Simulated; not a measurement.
## Generalised stacking fault on (110) of a KCl-RbCl solid solution (80 atoms): a reference run and its variants

The cell holds 80 atoms: 13 Rb, 40 Cl and 27 K. Cell: a = 7.339 Å, b = 10.379 Å, c = 26.265 Å, α = 90.0°, β = 82.6°, γ = 90.0°. It derives from KCl and RbCl. CsCl-type KCl lattice (a = 3.6697 Å, the value set for the mixture), cell with z along [110], 2 x 2 x 5 periods; the third cell vector is tilted by 0.917 of [001] and lengthened by 0.1 Å, so the cell holds one fault; displaced by a Gaussian of 0.01 Å; 13 of 40 K sites given to Rb at random (lattice constant by Vegard's rule between KCl and RbCl).

Geometry: as built.

Reference run: Kohn-Sham DFT, PBE, PAW (set soft_2), plane waves, cutoff 420 eV, k-mesh 2×1×1, gaussian smearing of 0.05 eV.

```
r.m.s. force component                           : 0.1033 eV/Å
pressure                                         : 4.88 GPa
gap (highest filled to lowest empty level) : 5.579 eV
SCF cycles                                       : 6
time                                             : 69 s on 4 threads of Arm Neoverse V2, shared host
```

Q: Estimate how much each variant changes the results, and its time and memory.
- accuracy high
- support functions low
- Γ point alone

Differences are against the plane-wave reference (Kohn-Sham DFT, PBE, PAW (set soft_2), plane waves), whose r.m.s. force component is 0.103 eV/Å. Energies are set beside the reference only for runs with its functional, potentials and electron count. Times are for 4 threads of Arm Neoverse V2, shared host. The reference's time includes the DOS, ELF and grids, which some other runs skip.

```csv
run,"Δ force, r.m.s. (meV/Å)",share of r.m.s. force (%),Δ energy (meV/atom),Δ pressure (GPa),Δ gap (eV),cycles,time,host memory (GiB)
reference,-,-,-,-,-,6,69 s,6.6
accuracy high,0.008,0.0078,0,0,0,8,70 s,6.9
support functions low,0.198,0.192,-0.236,0.011,-9.0e-4,14,2 min,2.4
Γ point alone,6.63,6.42,42.2,0.580,-0.0299,7,26 s,2.3
```

Among numerical settings the force difference runs from 0.008 meV/Å (accuracy high) to 6.6 meV/Å (Γ point alone). At 80 atoms the run with support functions low takes roughly 1.7 times the time of plane waves (whose run also made extra analyses, so the like-for-like ratio is larger), in 14 SCF cycles against 6. Differences between support functions and plane waves include what basis error the plane-wave run still has. 

[Logs are printed without paths, hosts, clocks, repeated set-up lines and the standing remarks that a program may print on its own settings, such as how far it seeks lower states.]

[Hosts, paths, dates, database ids (printed as entryN), source tags and the programs' standing remarks are cut or masked in the printed files.]
